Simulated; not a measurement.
Computed results, one entry a study.

### Stack of 1T-VSSe under Ta2CS2 MXene, shifted by two thirds of the diagonal in a perpendicular field

The cell holds 8 atoms: 1 Se, 1 V, 3 S, 2 Ta and 1 C. Its edges and angles: a = 3.200 Å, b = 3.200 Å, c = 29.347 Å, α = 90.0°, β = 90.0°, γ = 120.0°. Regions: layer 1: 1T-VSSe, 3 atoms (1 Se, 1 V and 1 S); layer 2: Ta2CS2 MXene, 5 atoms (2 S, 2 Ta and 1 C). Vacuum lies along c.

| Property | Result |
| --- | --- |
| method | plane-wave DFT, PBEsol-D3(BJ), built-in PAW (and 3 further levels or steps) |
| program | unnamed code |
| settings of one run | cutoff 420 eV, 18×18×1 k-mesh, smearing width 0.05 eV, 2 layers, PAW set soft 2 |
| cost | 11 runs, 7.9 min in all on 4 threads of Intel Xeon Platinum 8375C at 2.90GHz (Ice Lake), shared host (the runs of this entry) |
| notes | The program’s warnings: xc potential rough in thin density. There is no gap over 0.03 eV, with or without the field. The first relaxation ran with spin and lost its moment, and the later runs have none; other magnetic states were not tried. Spin-orbit coupling is left out, which matters for the bands of elements this heavy. The MXene’s terminations sit over the metal atoms of its far layer; the site over carbon or nitrogen, which some compounds prefer, was not run. |
| gap without field | none |
| work function, upper face | 5.37 eV |
| step between the vacuum levels | 0.400 eV |
| equivalent conductor thickness, atoms held | 13.4 Å |
| equivalent conductor thickness, atoms relaxed | 13.5 Å |

The induced dipole equals that of a perfect conductor 13.42 Å thick, while the outer atoms lie 11.35 Å apart. The two faces differ: the vacuum level above lies 0.40 eV higher than the one below.

[Hosts, paths, dates, database ids (printed as entryN), source tags and the programs' standing remarks are cut or masked in the printed files.]

[Maps of the electrostatic potential energy from the program leave out the sawtooth potential of an applied field or a dipole correction, so their vacuum need not be flat; planar profiles and work functions include it.]
